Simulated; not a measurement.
# The valence band of FeC2S2N2 as photoemission sees it

What would valence photoemission of FeC2S2N2 look like, and what sets its shape?

Program: an electronic-structure code. Level of theory: DFT, PBE, plane-wave PAW, default files, scalar-relativistic, in the first sound run; inputs show where later runs differ. Results are calculated unless marked as measured.

Most raw output is cut from this account.

### Step 1. Set-up

Symmetry: C2/m, No. 12, monoclinic system. Conventional cell: a = 10.630 Å, b = 3.742 Å, c = 6.168 Å, α = 90.00°, β = 105.04°, γ = 90.00°. Fe has 2 N at 2.06 Å and 4 S at 2.57 Å nearest. Nearest to S lie 1 C at 1.67 Å and 2 Fe at 2.57 Å. Nearest to N lie 1 C at 1.18 Å and 1 Fe at 2.06 Å. C has 1 N at 1.18 Å and 1 S at 1.67 Å nearest. Farther neighbours and most contacts between anions are not listed.

### Step 2. The base run

First the ground state, then the DOS by atom and shell, which the cross sections turn into spectra. The DOS is taken on a denser mesh than the density.

The input, input.yaml:

```yaml
crystal:
  lattice:
    - [5.315, -1.871, 0.0]
    - [5.315, 1.871, 0.0]
    - [-1.6003469016, 0.0, 5.9567704165]
  atoms:
    - { symbol: Fe, position: [0.0, 0.0, 0.0], spin: 3.0 }
    - { symbol: S, position: [0.3897, 0.3897, 0.7332] }
    - { symbol: S, position: [0.6103, 0.6103, 0.2668] }
    - { symbol: "N", position: [0.14037, 0.14037, 0.82342] }
    - { symbol: "N", position: [0.85963, 0.85963, 0.17658] }
    - { symbol: C, position: [0.24139, 0.24139, 0.778] }
    - { symbol: C, position: [0.75861, 0.75861, 0.222] }
magnetization:
  spin_polarized: true
kpoints:
  mp_grid: { grid: [8, 8, 4] }
  band_path:
    path:
      - [[0.0, 0.0, 0.0], [-0.283216, 0.283216, 0.0]]
      - [[-0.716784, -0.283216, 0.0], [-0.5, -0.5, 0.0], [0.0, 0.0, 0.0], [-0.5, -0.5, 0.5], [-0.731637, -0.268363, 0.5]]
      - [[-0.268363, 0.268363, 0.5], [0.0, 0.0, 0.5], [0.0, 0.0, 0.0]]
      - [[-0.5, 0.0, 0.5], [0.0, 0.0, 0.0], [-0.5, 0.0, 0.0]]
    npoints: 10
scf:
  occupations: { method: fermi_dirac, width: 0.02 }
  n_extra_bands: 18
hamiltonian:
  xc: pbe
  pseudopotentials: { kind: paw }
output:
  forces: true
  stress: true
  dos:
    projected: true
    de: 0.05
    e_range: [-30, 12]
    nscf_kmesh: { grid: [12, 12, 8] }
  fatbands: true
  write_density: true
  write_potential: true
  elf: true
  volumetric_format: npy
```

Run with:

```sh
> dft run input.yaml --threads 2 --pin off --max-ram 4096MiB --backend cpu --events-out ev --progress --plain --runs-dir out
```

It took 92 s on 2 threads of Arm Neoverse V2, shared host; peak memory 1.4 GiB.

This step gave:

| Item | Value |
| --- | --- |
| free energy | -7552.8080 eV |
| energy at zero smearing | -7552.8063 eV |
| smearing term TS | 0.003352 eV |
| Fermi energy | 4.573 eV |
| magnetization | 4.000 μB |
| absolute magnetization | 4.055 μB |
| site moments | 3.211, 0.05328, 0.05328, 0.03492, 0.03492, 0.001755, 0.001755 μB |
| symmetry operations | 4 |
| pressure | -0.9781 GPa |
| zero of energy | Fermi level |
| share of occupied states in no projected shell | 0.009 of the occupied states in the window |
| DOS at the Fermi level | 2.291 states/eV/cell |

Electronic bands along the path, in eV, zero at the Fermi level; # counts the bands kept:

```csv
point,up #14,up #15,up #16,up #17,down #13,down #14,down #15,down #16
Γ,-2.43,-2.29,-0.60,-0.54,-0.15,0.17,0.40,1.35
halfway,-2.27,-2.03,-0.86,-0.62,0.09,0.29,0.38,1.32
C,-2.50,-2.28,-0.93,-0.88,-0.18,0.18,0.57,1.31
jump to C2,-2.50,-2.28,-0.93,-0.88,-0.18,0.18,0.57,1.31
halfway,-2.04,-1.72,-1.16,-0.94,-0.25,0.01,0.50,1.11
Y2,-1.78,-1.50,-1.08,-0.48,-0.28,-0.21,0.29,1.50
halfway,-1.85,-1.70,-0.82,-0.60,-0.19,0.14,0.46,1.28
Γ,-2.43,-2.29,-0.60,-0.54,-0.15,0.17,0.40,1.35
halfway,-2.00,-1.73,-0.87,-0.62,-0.18,0.13,0.44,1.25
M2,-1.91,-1.50,-1.17,-0.54,-0.27,-0.22,0.43,1.43
halfway,-1.91,-1.82,-1.00,-0.84,-0.25,0.02,0.62,1.30
D,-2.32,-2.29,-0.89,-0.86,-0.22,0.22,0.57,1.37
jump to D2,-2.32,-2.29,-0.89,-0.86,-0.22,0.22,0.57,1.37
halfway,-2.35,-2.19,-1.06,-0.64,0.04,0.33,0.35,1.07
A,-2.40,-2.29,-0.52,-0.52,-0.15,0.17,0.45,1.42
halfway,-2.41,-2.30,-0.54,-0.53,-0.15,0.17,0.43,1.39
Γ,-2.43,-2.29,-0.60,-0.54,-0.15,0.17,0.40,1.35
jump to L2,-2.50,-2.34,-0.98,-0.74,-0.36,0.25,0.55,1.46
halfway,-2.47,-1.88,-0.97,-0.60,0.00,0.30,0.39,1.23
Γ,-2.43,-2.29,-0.60,-0.54,-0.15,0.17,0.40,1.35
halfway,-2.45,-1.85,-0.94,-0.61,0.04,0.30,0.37,1.28
V2,-2.58,-2.43,-1.07,-0.62,-0.25,0.27,0.54,1.42
```

Of the projections kept (Fe s, Fe d, S s, S p, N s, N p, C s, C p, not projected), the largest for each band there; the rest of the weight can lie on other orbitals:

```csv
point,up #14,up #15,up #16,up #17,down #13,down #14,down #15,down #16
Γ,S p 0.75,S p 0.77,Fe d 0.45,S p 0.55,Fe d 0.91,Fe d 0.94,Fe d 0.88,Fe d 0.65
C,Fe d 0.38,Fe d 0.66,Fe d 0.44,S p 0.55,Fe d 0.82,Fe d 0.87,Fe d 0.91,Fe d 0.72
C2,Fe d 0.38,Fe d 0.66,Fe d 0.44,S p 0.55,Fe d 0.82,Fe d 0.87,Fe d 0.91,Fe d 0.72
Y2,S p 0.71,S p 0.75,Fe d 0.52,S p 0.59,Fe d 0.90,Fe d 0.87,Fe d 0.84,Fe d 0.66
Γ,S p 0.75,S p 0.77,Fe d 0.45,S p 0.55,Fe d 0.91,Fe d 0.94,Fe d 0.88,Fe d 0.65
M2,S p 0.85,S p 0.78,Fe d 0.49,S p 0.56,Fe d 0.91,Fe d 0.87,Fe d 0.82,Fe d 0.66
```

The DOS has structure finer than the step of the table below, so its rows give means over 1 eV, whole bins alone (the curve runs from -20.3 to 11.0 eV). Peaks (eV: height): total -18.4: 12.2, -14.8: 11.9, -2.6: 7.46, 3.8: 6.88; S 3p -3.2: 2.14, -2.6: 2.45, -2.2: 3.10, -0.7: 1.84; Fe 3d -3.0: 3.42, -2.6: 3.51, 0.2: 3.57, 0.5: 3.99; N 2p -5.8: 2.38, -4.5: 1.77, 3.5: 1.77, 3.8: 1.87; C 2p -14.8: 3.50, -4.5: 2.21, 3.5: 2.44, 3.8: 2.54.

* holds the states left over by the projection beside any projected weight of its own. DOS against E, zero at the Fermi level; means over each step; 7 of 10 lines; values in states/eV/cell:

```csv
E (eV),total,S 3p,Fe 3d,N 2p,C 2p,S 3s,N 2s
-19,1.95,0.0366,0.00492,0.183,0.208,0.0584,0.840
-18,2.05,0.0309,0.00580,0.193,0.229,0.0567,0.906
-17,0,0,0,0,0,0,0
-16,0,0,0,0,0,0,0
-15,3.94,0.124,0.0207,0.0113,1.15,2.14,0.127
-14,0.0620,0.00211,6.5e-4,4.8e-5,0.0182,0.0339,0.00197
-13,0,0,0,0,0,0,0
-12,0,0,0,0,0,0,0
-11,0,0,0,0,0,0,0
-10,0,0,0,0,0,0,0
-9,0.444,0.104,0.0128,0.110,0.0171,0.0369,0.0403
-8,3.34,0.845,0.153,0.747,0.148,0.554,0.355
-7,1.97,0.554,0.147,0.505,0.262,0.241,0.0971
-6,5.00,0.916,0.240,1.89,1.33,0.148,0.331
-5,4.30,0.950,0.273,1.30,1.59,0.0592,0.0571
-4,3.31,0.629,1.14,0.872,0.570,0.0395,0.00398
-3,5.07,1.66,2.09,0.903,0.213,0.0655,0.0145
-2,3.52,1.89,0.779,0.704,0.0764,0.0154,0.00707
-1,2.00,0.826,0.706,0.328,0.0199,0.0129,0.0792
0,2.58,0.104,2.22,0.0294,0.147,0.0100,0.00354
1,1.44,0.175,1.09,0.0833,0.0457,0.0125,0.00151
2,1.02,0.0897,0.683,0.0955,0.0463,0.0104,0.0366
3,3.31,0.334,0.0828,0.916,1.24,0.0311,0.0362
4,4.81,0.665,0.215,1.27,1.73,0.0438,0.0432
5,3.86,1.18,0.0310,0.339,0.526,0.162,0.0294
6,2.05,0.209,0.0191,0.108,0.119,0.0299,0.0525
7,2.21,0.124,0.0208,0.0730,0.0895,0.0229,0.0574
8,2.95,0.0711,0.0106,0.0345,0.0868,0.0263,0.0363
9,3.19,0.0658,0.00752,0.0456,0.118,0.0213,0.0296
10,3.49,0.0545,0.00572,0.0544,0.126,0.0167,0.0281
```

Sums over each group's atoms; a table of it gives point samples, which can step over narrow peaks. The DOS of the group by E, zero at the Fermi level; 7 of 8 lines; values in states/eV:

```csv
E (eV),S2: S 3p,Fe1: Fe 3d,N4: N 2p,C6: C 2p,S2: S 3s,N4: N 2s,C6: C 2s
-20,0,0,0,0,0,0,0
-19,0.00172,3.1e-4,0.00911,0.0100,0.00345,0.0421,0.0284
-18,0,0,0,0,0,0,0
-17,0,0,0,0,0,0,0
-16,0,0,0,0,0,0,0
-15,0.109,0.0102,0.0172,1.03,1.91,0.112,0.251
-14,0,0,0,0,0,0,0
-13,0,0,0,0,0,0,0
-12,0,0,0,0,0,0,0
-11,0,0,0,0,0,0,0
-10,0,0,0,0,0,0,0
-9,0.0233,0.00304,0.0248,0.00351,0.00752,0.00888,0.0128
-8,1.03,0.219,1.01,0.161,0.724,0.482,0.441
-7,0.602,0.111,0.332,0.232,0.264,0.0557,0.0819
-6,1.06,0.300,2.03,1.56,0.124,0.335,0.0305
-5,1.02,0.341,1.05,1.47,0.0385,0.0143,0.00781
-4,0.572,1.49,0.836,0.249,0.0256,0.00343,0.00556
-3,1.57,2.49,0.957,0.240,0.0909,0.0166,0.00845
-2,2.13,0.734,0.762,0.0715,0.0163,0.00787,0.00291
-1,1.37,1.16,0.583,0.0387,0.0316,0.115,0.00955
0,0.102,2.24,0.0281,0.134,0.00870,0.00169,0.00959
1,0.0447,0.207,0.0237,0.00964,0.00310,1.9e-4,2.6e-5
2,0.126,0.879,0.124,0.0610,0.0160,0.0494,0.00620
3,0.318,0.0632,1.04,1.39,0.0422,0.0454,0.118
4,0.706,0.217,1.37,1.87,0.0572,0.0532,0.181
5,1.54,0.0458,0.418,0.651,0.215,0.0317,0.962
6,0.179,0.0151,0.108,0.115,0.0224,0.0504,0.112
7,0.118,0.0201,0.0716,0.0889,0.0157,0.0545,0.0369
8,0.0781,0.0105,0.0351,0.0961,0.0272,0.0396,0.0391
9,0.0663,0.00735,0.0451,0.116,0.0211,0.0301,0.0484
10,0.0551,0.00560,0.0579,0.131,0.0163,0.0306,0.0470
```

Simulated valence spectra by photon energy, shown to 13 eV, since a deeper line would dwarf them at some energies; the 100 % can be that line's tail at the edge; this run's widths, added to any smearing of the DOS itself: Gaussian 0.1 eV, Lorentzian 0.05 eV plus 0.08 an eV of depth. The intensity by binding energy, zero at the Fermi level; values in % of the maximum within 13 eV:

```csv
binding energy (eV),60 eV,1486.7 eV,5414.7 eV
-1.0,1.58,1.82,1.08
-0.5,2.54,2.75,1.39
0.0,39.9,35.2,8.05
0.5,29.9,32.7,11.0
1.0,52.6,58.7,20.9
1.5,18.5,22.0,7.93
2.0,59.0,66.4,21.7
2.5,94.2,95.1,30.1
3.0,98.9,96.1,35.8
3.5,78.1,71.7,27.8
4.0,72.7,56.0,21.5
4.5,68.0,38.1,19.5
5.0,65.9,42.6,23.9
5.5,76.4,56.5,38.7
6.0,76.4,63.6,47.5
6.5,53.8,62.9,55.6
7.0,34.5,58.6,57.5
7.5,33.3,73.7,75.8
8.0,40.8,93.0,96.5
8.5,24.4,52.5,54.9
9.0,11.1,23.2,24.3
9.5,5.43,11.5,12.1
10.0,3.58,7.98,8.58
10.5,2.80,6.79,7.53
11.0,2.46,6.64,7.62
11.5,2.37,7.24,8.60
12.0,2.51,8.68,10.6
12.5,2.93,11.4,14.4
```

Maxima picked by a test of local sharpness, so broad peaks and shoulders can be missing; peaks within 0.45 eV of a curve's cut are left out. Valence peaks, by row:

```csv
photon energy (eV),binding energy (eV),height (% of the maximum within 13 eV),main shell,its share (%)
60,18.5,30.99,N 2s,47.13
60,14.8,24.41,S 3s,41.95
60,7.9,41.86,N 2p,37.69
60,5.75,82.6,N 2p,51.31
60,4.65,70.6,N 2p,45.17
60,3.85,83.85,Fe 3d,58.18
60,3.05,100,Fe 3d,62.09
60,2.6,99.79,Fe 3d,63.32
60,0.95,55.46,Fe 3d,58.15
60,0.7,64.36,Fe 3d,60.37
60,0.2,89.16,Fe 3d,92.22
1487,18.5,70.68,N 2s,63.08
1487,14.75,129.9,S 3s,88.86
1487,7.85,96.45,S 3s,49.41
1487,6.7,64.34,S 3s,43.41
1487,5.85,64.59,S 3p,27.86
1487,3.75,70,Fe 3d,59
1487,3.05,96.98,Fe 3d,53.89
1487,2.6,100,Fe 3d,53.19
1487,0.95,62.04,Fe 3d,43.75
1487,0.7,72.29,Fe 3d,45.24
1487,0.2,77.97,Fe 3d,88.78
5415,18.5,58.69,N 2s,58.24
5415,14.75,174.8,S 3s,93.67
5415,7.85,100,S 3s,67.59
5415,6.75,60.11,S 3s,66.93
5415,3.05,36.47,S 3s,32.87
5415,2.6,32.18,S 3p,36.72
5415,0.95,22.04,S 3p,34.69
5415,0.7,24.41,S 3p,35.75
5415,0.2,17.79,Fe 3d,57.76
```

The intensity has structure finer than the step of the table below, so its rows give means over 1 eV, whole bins alone (the curve runs from -20.3 to 1.43 eV). Peaks (eV: height): Fe L-alpha -3.0: 100.0, -0.2: 77.2; S K-beta -2.3: 100.0; S K-beta, E along x -7.8: 88.4; S K-beta, E along y -2.6: 135; S K-beta, E along z -2.2: 170.

Shapes are the site's partial DOS without matrix elements, which overweights lines from ligand s bands. Table of intensity by emission energy less the core level's binding energy, zero at the Fermi level; means over each step; 7 of 14 lines; values in % of the unpolarised maximum:

```csv
emission energy less the core level's binding energy (eV),Fe L-alpha,S K-beta,"S K-beta, E along x","S K-beta, E along y","S K-beta, E along z","S L2,3",N K
-19,0.330,1.52,3.63,0.404,0.517,5.50,6.74
-18,0.366,1.64,3.89,0.459,0.580,7.08,6.77
-17,0.320,1.36,2.94,0.505,0.633,9.20,2.52
-16,0.415,1.86,4.10,0.604,0.892,25.2,1.34
-15,0.718,3.28,7.66,0.765,1.41,81.8,1.19
-14,0.648,2.71,5.98,0.875,1.27,46.9,1.01
-13,0.536,1.96,3.71,1.03,1.13,12.8,1.01
-12,0.619,2.15,3.86,1.31,1.29,5.76,1.27
-11,0.833,3.04,5.69,1.77,1.67,3.77,1.88
-10,1.32,5.50,11.5,2.62,2.41,3.84,3.59
-9,3.06,14.5,34.6,4.68,4.20,10.1,12.7
-8,7.15,32.1,79.7,8.87,7.70,34.2,33.5
-7,9.92,37.7,78.6,18.6,15.8,25.2,41.5
-6,15.4,47.8,58.8,46.9,37.5,15.6,88.8
-5,22.0,51.4,26.1,70.9,57.3,7.60,77.3
-4,59.8,53.3,10.1,75.7,73.9,5.20,57.0
-3,95.1,83.4,6.35,123,121,6.27,53.2
-2,53.2,88.3,4.25,111,150,2.45,41.7
-1,43.3,51.2,5.26,71.9,76.5,1.76,22.0
0,47.1,17.8,2.84,26.5,23.9,1.09,4.59
```

Window up to 11.0 eV. Shell moments, by row:

```csv
element,shell,occupied states an atom,centre of occupied part (eV),rms width of occupied part (eV),centre up to the window's top (eV),rms width up to the window's top (eV)
Fe,4s,0.5405,-8.37,4.464,1.987,7.363
Fe,4p*,0.3583,-4.647,2.432,7.847,2.897
Fe,3d,6.442,-2.894,2.039,-1.417,2.715
S,3s,1.733,-12.17,4.075,-10.42,6.572
S,3p,4.309,-4.259,2.866,-1.942,4.706
N,2s,1.432,-14.14,5.837,-11.89,8.427
N,2p,3.882,-5.572,3.507,-2.839,5.343
C,2s,0.9873,-14.91,4.851,-6.843,10.68
C,2p,2.949,-8.032,4.954,-2.857,7.272
```

The broadened DOS, unweighted empty DOS has structure finer than the step of the table below, so its rows give means over 0.5 eV, whole bins alone (the curve runs from -0.925 to 10.4 eV). Peaks (eV: height): 0.38: 2.76, 1.27: 1.80, 3.67: 5.81, 4.97: 4.37, 10.07: 3.64.

Table of broadened DOS, unweighted empty DOS by E, zero at the Fermi level; means over each step:

E (eV), broadened DOS, unweighted empty DOS (states/eV/cell) and a bar:
```
     -0.5       0.07 
      0.0       1.44 #######
      0.5       2.21 ############
      1.0       1.17 ######
      1.5       1.64 ########
      2.0       1.26 ######
      2.5       0.63 ###
      3.0       3.44 ##################
      3.5       5.62 ##############################
      4.0       5.06 ###########################
      4.5       3.58 ###################
      5.0       4.12 ######################
      5.5       2.47 #############
      6.0       2.07 ###########
      6.5       2.56 #############
      7.0       2.19 ###########
      7.5       2.13 ###########
      8.0       3.06 ################
      8.5       3.29 #################
      9.0       3.18 #################
      9.5       3.27 #################
     10.0       3.56 ###################
```

Spin density in the ac plane of the conventional cell at fractional y = 0.000, with atoms of Fe and S and N and C within 0.2 Å of it.

Ten even steps from '0' (0.0 e/Å³) to '9' (7.0 e/Å³), each cell a mean:
```
620000000000000000000000000015
100000000000000000000000000001
000000000000000000000000000000
000000000000000000000000000000
000000000000000000000000000000
000000000000000000000000000000
000000000000000000000000000000
000000000000000000000000000000
000000000000000000000000000000
000000000000000000000000000000
000000000000000000000000000000
000000000000000000000000000000
000000000000000000000000000000
000000000000000000000000000000
000000000000000000000000000000
310000000000000000000000000002
930000000000000000000000000016
```
Columns run along a (10.6 Å), rows up along c (6.2 Å), edges of the conventional cell, whose origin can differ from the input's. Atoms in or near the plane, at fractional coordinates: Fe at (0.00, 0.00), S at (0.39, 0.73), S at (0.61, 0.27), N at (0.14, 0.82), N at (0.86, 0.18), C at (0.24, 0.78), C at (0.76, 0.22).

Electrostatic potential energy in the ac plane of the conventional cell at fractional y = 0.000, with atoms of Fe and S and N and C within 0.2 Å of it. With pseudopotentials it is smooth inside the atoms' cores, unlike the true potential.

Values in eV, 9 rows by 16 columns, each cell a mean:
```
-36  -5 -15  -1   1   5   4   5   7   9   9   9   9   8  -2 -38
  1 -20 -51 -41 -38 -14 -27 -13   6   9   9   9   9   8   5  -2
  8  -2 -12 -31 -22 -29 -28 -15   7   9   9   9   9   9   8   8
 10   9   8   5   4  -8 -10   5   9   9   9   9   9   9   9   9
 10  10   9   9   9   8   8   9   9   8   7   8   8   9  10  10
  9   9   9   9   9   9   9   9   5 -15 -20   0   0   5   8   9
  7   8   8   9   9   9   9   8  -8 -29 -31 -24 -45 -24 -17   7
-10   1   7   9   9   9   9   7  -2 -21 -11 -22 -33 -46 -29  -1
-48 -12   6   8   9   9   9   8   7   6   7   5   5  -3  -2 -36
```
Columns run along a (10.6 Å; values clipped at the 3rd and 97th percentile), rows up along c (6.2 Å), edges of the conventional cell, whose origin can differ from the input's. Atoms in or near the plane, at fractional coordinates: Fe at (0.00, 0.00), S at (0.39, 0.73), S at (0.61, 0.27), N at (0.14, 0.82), N at (0.86, 0.18), C at (0.24, 0.78), C at (0.76, 0.22).

Valence density in the ac plane of the conventional cell at fractional y = 0.000, with atoms of Fe and S and N and C within 0.2 Å of it. It is the smooth field of the valence electrons, not physical close to the nuclei.

Ten steps, logarithmic in the rise over the least value, from '0' (0 e/Å³) to '9' (28 e/Å³), each cell a mean:
```
962222111000110000000000000268
532444322111221000000000000145
113555443323332100000000000112
013555544332232100000000000000
012344433331232000000000000000
001122222333321000000000000000
000000111223210000000000000000
000000000111100000000000000000
000000000000000000010000000000
000000000000000001221100000000
000000000000000012332211111000
000000000000000123223333322210
000000000000000122123444444320
010000000000000133333444555421
331000000000000122222234455422
763100000000000111111122333236
973110000000000000000001111259
```
Columns run along a (10.6 Å), rows up along c (6.2 Å), edges of the conventional cell, whose origin can differ from the input's. Atoms in or near the plane, at fractional coordinates: Fe at (0.00, 0.00), S at (0.39, 0.73), S at (0.61, 0.27), N at (0.14, 0.82), N at (0.86, 0.18), C at (0.24, 0.78), C at (0.76, 0.22).

The spectra weight each projected shell by its atomic cross section (Dirac–Hartree–Slater) and angular factor, for linear light with the analyser at 0° from the polarisation. Broadening, on top of any smearing of the DOS itself: a Gaussian of 0.1 eV and a Lorentzian of 0.05 eV plus 0.08 times the binding energy (full widths), Fermi edge at 20 K. Curves are cut 10 eV under the photon energy, above any shell that the free atom's threshold puts out of reach, or at the lower edge of the window: 20.3 eV at 60 eV, 20.3 eV at 1486.7 eV and 20.3 eV at 5414.7 eV. A star in tables and legends marks shells that hold the states left over by the projection (0.9 % of the filled ones), a stand-in for orbitals that the files don't project on. Dipole terms alone, which is rough above 3 keV; no background, satellites or final-state effects.

Share of each shell in the spectrum's area (%), by photon energy:

```csv
shell,60 eV,1486.7 eV,5414.7 eV
Fe 4s,0.2,1.9,4.6
Fe 3d,30.9,17.3,3.1
S 3s,5.0,37.3,63.2
S 3p,7.9,17.1,6.6
N 2s,8.9,18.0,16.4
N 2p,29.5,1.1,0.2
C 2s,5.5,6.7,5.6
C 2p,12.1,0.3,0.1
```

Cross sections used, in Mb an electron:

```csv
shell,60 eV,1486.7 eV,5414.7 eV
Fe 4s,0.045,3.2e-4,2.0e-5
Fe 3d,1.3,3.9e-4,2.3e-6
S 3s,0.19,9.8e-4,4.3e-5
S 3p,0.18,2.5e-4,3.5e-6
N 2s,0.42,5.8e-4,1.4e-5
N 2p,0.61,2.8e-5,1.8e-7
C 2s,0.38,3.1e-4,6.8e-6
C 2p,0.33,9.8e-6,5.9e-8
```

At the Fermi level the DOS is 2.29 states/eV a cell, and on the broadened curves Fe 3d holds 86 % of the total there.

(Continued in part 2 of 3.)

[Logs are printed without paths, hosts, clocks, repeated set-up lines and the standing remarks that a program may print on its own settings, such as how far it seeks lower states.]

[Hosts, paths, dates, database ids (printed as entryN), source tags and the programs' standing remarks are cut or masked in the printed files.]

[Maps of the electrostatic potential energy from the program leave out the sawtooth potential of an applied field or a dipole correction, so their vacuum need not be flat; work functions include it.]

[Peak lists hold at most the 14 tallest peaks of each spectrum; further lines can be left out.]
